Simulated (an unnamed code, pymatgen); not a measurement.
## Powder patterns of KFe₄As₃ with pymatgen

Aim: the powder lines of KFe4As3, from the structure by a short script. The structure is made up (other elements in a known structure type) and was relaxed with DFT (PBE) in that symmetry; it need not be stable.

Library: pymatgen 2026.9.24; kinematic powder X-ray diffraction, neutral independent atoms without anomalous dispersion, Lorentz-polarisation factor of an unpolarised beam without monochromator. For the neutron runs: kinematic powder neutron diffraction, constant wavelength, bound coherent scattering lengths of natural elements, Lorentz factor 1/(sin² θ cos θ), nuclear scattering alone.

## Run 1: X-rays of λ = 0.2729 Å

sample.cif:

```cif
data_sample
_cell_length_a 3.84662
_cell_length_b 3.84662
_cell_length_c 34.50571
_cell_angle_alpha 90.0000
_cell_angle_beta 90.0000
_cell_angle_gamma 120.0000
_space_group_name_H-M_alt 'R-3m'
_space_group_IT_number 166
loop_
_space_group_symop_operation_xyz
  'x,y,z'
  '-x,-y,-z'
  '-y,x-y,z'
  'y,-x+y,-z'
  '-x+y,-x,z'
  'x-y,x,-z'
  'y,x,-z'
  '-y,-x,z'
  'x-y,-y,-z'
  '-x+y,y,z'
  '-x,-x+y,-z'
  'x,x-y,z'
  'x+666667/1000000,y+333333/1000000,z+333333/1000000'
  '-x+666667/1000000,-y+333333/1000000,-z+333333/1000000'
  '-y+666667/1000000,x-y+333333/1000000,z+333333/1000000'
  'y+666667/1000000,-x+y+333333/1000000,-z+333333/1000000'
  '-x+y+666667/1000000,-x+333333/1000000,z+333333/1000000'
  'x-y+666667/1000000,x+333333/1000000,-z+333333/1000000'
  'y+666667/1000000,x+333333/1000000,-z+333333/1000000'
  '-y+666667/1000000,-x+333333/1000000,z+333333/1000000'
  'x-y+666667/1000000,-y+333333/1000000,-z+333333/1000000'
  '-x+y+666667/1000000,y+333333/1000000,z+333333/1000000'
  '-x+666667/1000000,-x+y+333333/1000000,-z+333333/1000000'
  'x+666667/1000000,x-y+333333/1000000,z+333333/1000000'
  'x+333333/1000000,y+666667/1000000,z+666667/1000000'
  '-x+333333/1000000,-y+666667/1000000,-z+666667/1000000'
  '-y+333333/1000000,x-y+666667/1000000,z+666667/1000000'
  'y+333333/1000000,-x+y+666667/1000000,-z+666667/1000000'
  '-x+y+333333/1000000,-x+666667/1000000,z+666667/1000000'
  'x-y+333333/1000000,x+666667/1000000,-z+666667/1000000'
  'y+333333/1000000,x+666667/1000000,-z+666667/1000000'
  '-y+333333/1000000,-x+666667/1000000,z+666667/1000000'
  'x-y+333333/1000000,-y+666667/1000000,-z+666667/1000000'
  '-x+y+333333/1000000,y+666667/1000000,z+666667/1000000'
  '-x+333333/1000000,-x+y+666667/1000000,-z+666667/1000000'
  'x+333333/1000000,x-y+666667/1000000,z+666667/1000000'
loop_
_atom_site_label
_atom_site_type_symbol
_atom_site_fract_x
_atom_site_fract_y
_atom_site_fract_z
_atom_site_occupancy
  As1 As 0.000000 0.000000 0.000000 1
  As2 As 0.000000 0.000000 0.76205 1
  Fe1 Fe 0.000000 0.000000 0.69245 1
  Fe2 Fe 0.000000 0.000000 0.93177 1
  K1 K 0.666667 0.333333 0.833333 1
```

run.py:

```python
from pymatgen.analysis.diffraction.xrd import XRDCalculator
from pymatgen.core import Structure

s = Structure.from_file("sample.cif")
print(s.composition.formula, "|", len(s), "sites | density %.3f g/cm^3" % s.density)
calc = XRDCalculator(wavelength=0.2729, debye_waller_factors={"As": 1.24, "Fe": 1.43, "K": 1.66})
pat = calc.get_pattern(s, two_theta_range=(2, 12))
from math import pi
print("  2theta        Q        d        I  hkl")
for tt, d, i, hkls in zip(pat.x, pat.d_hkls, pat.y, pat.hkls):
    if i >= 0.1:
        print(f"{tt:8.3f} {2 * pi / d:8.4f} {d:8.4f} {i:8.2f}  " + " ".join("(" + " ".join(map(str, h["hkl"])) + ")x%d" % h["multiplicity"] for h in hkls))
```

```console
$ python run.py
```

```text
K3 Fe12 As9 | 24 sites | density 5.490 g/cm^3
  2theta        Q        d        I  hkl
   2.719   1.0925   5.7510     5.90  (0 0 0 6)x2
   4.079   1.6388   3.8340     2.62  (0 0 0 9)x2
   4.717   1.8949   3.3159    22.05  (1 0 -1 1)x12
   4.782   1.9210   3.2709     3.43  (1 0 -1 2)x12
   5.033   2.0219   3.1076   100.00  (1 0 -1 4)x12
   5.214   2.0944   3.0000     9.60  (1 0 -1 5)x12
   5.440   2.1851   2.8755    18.79  (0 0 0 12)x2
   5.667   2.2764   2.7601     8.56  (1 0 -1 7)x12
   5.933   2.3832   2.6365     0.29  (1 0 -1 8)x12
   6.528   2.6217   2.3966     2.55  (1 0 -1 10)x12
   6.801   2.7314   2.3004     1.18  (0 0 0 15)x2
   6.851   2.7513   2.2837    16.20  (1 0 -1 11)x12
   7.538   3.0267   2.0759    64.03  (1 0 -1 13)x12
   7.898   3.1712   1.9814     4.92  (1 0 -1 14)x12
   8.137   3.2669   1.9233    91.46  (2 -1 -1 0)x6
   8.250   3.3122   1.8970    13.47  (2 -1 -1 3)x12
   8.580   3.4447   1.8240     1.98  (2 -1 -1 6)x12
   8.645   3.4707   1.8104    40.23  (1 0 -1 16)x12
   9.030   3.6249   1.7333    18.59  (1 0 -1 17)x12
   9.105   3.6549   1.7191     2.26  (2 -1 -1 9)x12
   9.409   3.7766   1.6637     3.06  (2 0 -2 1)x12
   9.442   3.7898   1.6579     0.57  (2 0 -2 2)x12
   9.572   3.8419   1.6354    14.64  (2 0 -2 4)x12
   9.668   3.8806   1.6191     1.04  (2 0 -2 5)x12
   9.793   3.9303   1.5987    18.58  (2 -1 -1 12)x12
   9.818   3.9405   1.5945     1.35  (1 0 -1 19)x12
   9.921   3.9818   1.5780     1.33  (2 0 -2 7)x12
  10.076   4.0437   1.5538     0.13  (2 0 -2 8)x12
  10.220   4.1013   1.5320     2.23  (1 0 -1 20)x12
  10.438   4.1887   1.5000     0.45  (2 0 -2 10)x12
  10.612   4.2583   1.4755     1.62  (2 -1 -1 15)x12
  10.644   4.2710   1.4711     3.55  (2 0 -2 11)x12
  10.892   4.3702   1.4377     0.27  (0 0 0 24)x2
  11.036   4.4278   1.4190     0.11  (1 0 -1 22)x12
  11.100   4.4535   1.4109    17.13  (2 0 -2 13)x12
  11.349   4.5529   1.3800     1.27  (2 0 -2 14)x12
  11.449   4.5932   1.3679     1.43  (1 0 -1 23)x12
  11.883   4.7663   1.3182    12.38  (2 0 -2 16)x12
```

Time and hardware: 1.5 s on 4 threads of Arm Neoverse V1, on a shared host, peak memory 0.17 GiB.

38 lines are printed; the strongest is 104 at 5.03° (d = 3.108 Å).

## Run 2: neutrons of λ = 1.494 Å

Contents of run.py:

```python
from pymatgen.analysis.diffraction.neutron import NDCalculator
from pymatgen.core import Lattice, Structure

s = Structure.from_spacegroup(
    "R-3m", Lattice.hexagonal(3.84662, 34.50571),
    ["As", "As", "Fe", "Fe", "K"],
    [[0, 0, 0],
     [0, 0, 0.76205],
     [0, 0, 0.69245],
     [0, 0, 0.93177],
     [2/3, 1/3, 0.83333]], tol=1e-3)
print(s.composition.formula, "|", len(s), "sites | density %.3f g/cm^3" % s.density)
calc = NDCalculator(wavelength=1.494, debye_waller_factors={"As": 0.28, "Fe": 0.42, "K": 0.39})
pat = calc.get_pattern(s, two_theta_range=(5, 70))
print("2theta      d       I   hkl x multiplicity")
for tt, d, i, hkls in zip(pat.x, pat.d_hkls, pat.y, pat.hkls):
    if i >= 2:
        print("%7.3f %7.4f %7.2f  " % (tt, d, i) + " ".join("(" + " ".join(map(str, h["hkl"])) + ")x%d" % h["multiplicity"] for h in hkls))
```

```console
$ python run.py
```

```text
K3 Fe12 As9 | 24 sites | density 5.490 g/cm^3
2theta      d       I   hkl x multiplicity
  7.447 11.5019  100.00  (0 0 0 3)x2
 14.927  5.7510    2.43  (0 0 0 6)x2
 26.039  3.3159   10.83  (1 0 -1 1)x12
 27.818  3.1076   23.18  (1 0 -1 4)x12
 28.836  3.0000   18.44  (1 0 -1 5)x12
 30.114  2.8755    4.93  (0 0 0 12)x2
 31.405  2.7601    4.89  (1 0 -1 7)x12
 32.918  2.6365    7.71  (1 0 -1 8)x12
 36.322  2.3966    2.57  (1 0 -1 10)x12
 38.185  2.2837   10.79  (1 0 -1 11)x12
 42.181  2.0759   46.11  (1 0 -1 13)x12
 44.298  1.9814    4.53  (1 0 -1 14)x12
 45.709  1.9233   67.17  (2 -1 -1 0)x6
 46.381  1.8970   16.78  (2 -1 -1 3)x12
 48.740  1.8104   35.71  (1 0 -1 16)x12
 51.057  1.7333   11.81  (1 0 -1 17)x12
 53.359  1.6637    2.83  (2 0 -2 1)x12
 54.357  1.6354    6.73  (2 0 -2 4)x12
 54.949  1.6191    5.49  (2 0 -2 5)x12
 55.714  1.5987    9.59  (2 -1 -1 12)x12
 57.470  1.5538    2.70  (2 0 -2 8)x12
 61.032  1.4711    4.66  (2 0 -2 11)x12
 63.939  1.4109   22.28  (2 0 -2 13)x12
 65.542  1.3800    2.29  (2 0 -2 14)x12
 69.036  1.3182   19.87  (2 0 -2 16)x12
```

Run time: 1.4 s on 4 threads of Arm Neoverse V1, with other jobs on the host, peak memory 0.17 GiB.

25 lines are printed; the strongest is 003 at 7.45° (d = 11.502 Å).

**Reading.** The cell of run 1 is trigonal, R-3m. All indices obey -h+k+l=3n, so the lattice is rhombohedrally centred (R). The space group sets no further condition on zones or rows. Absences alone leave R3, R-3, R32, R3m and R-3m; intensities must choose among them. pymatgen writes hexagonal indices with four numbers and prints one member of each family of equal d, which need not be the member that the centring allows; its multiplicities count absent members too.

[Logs are printed without paths, hosts, clocks, repeated set-up lines and the standing remarks that a program may print on its own settings, such as how far it seeks lower states.]

[A formula made up here can match a known compound.]
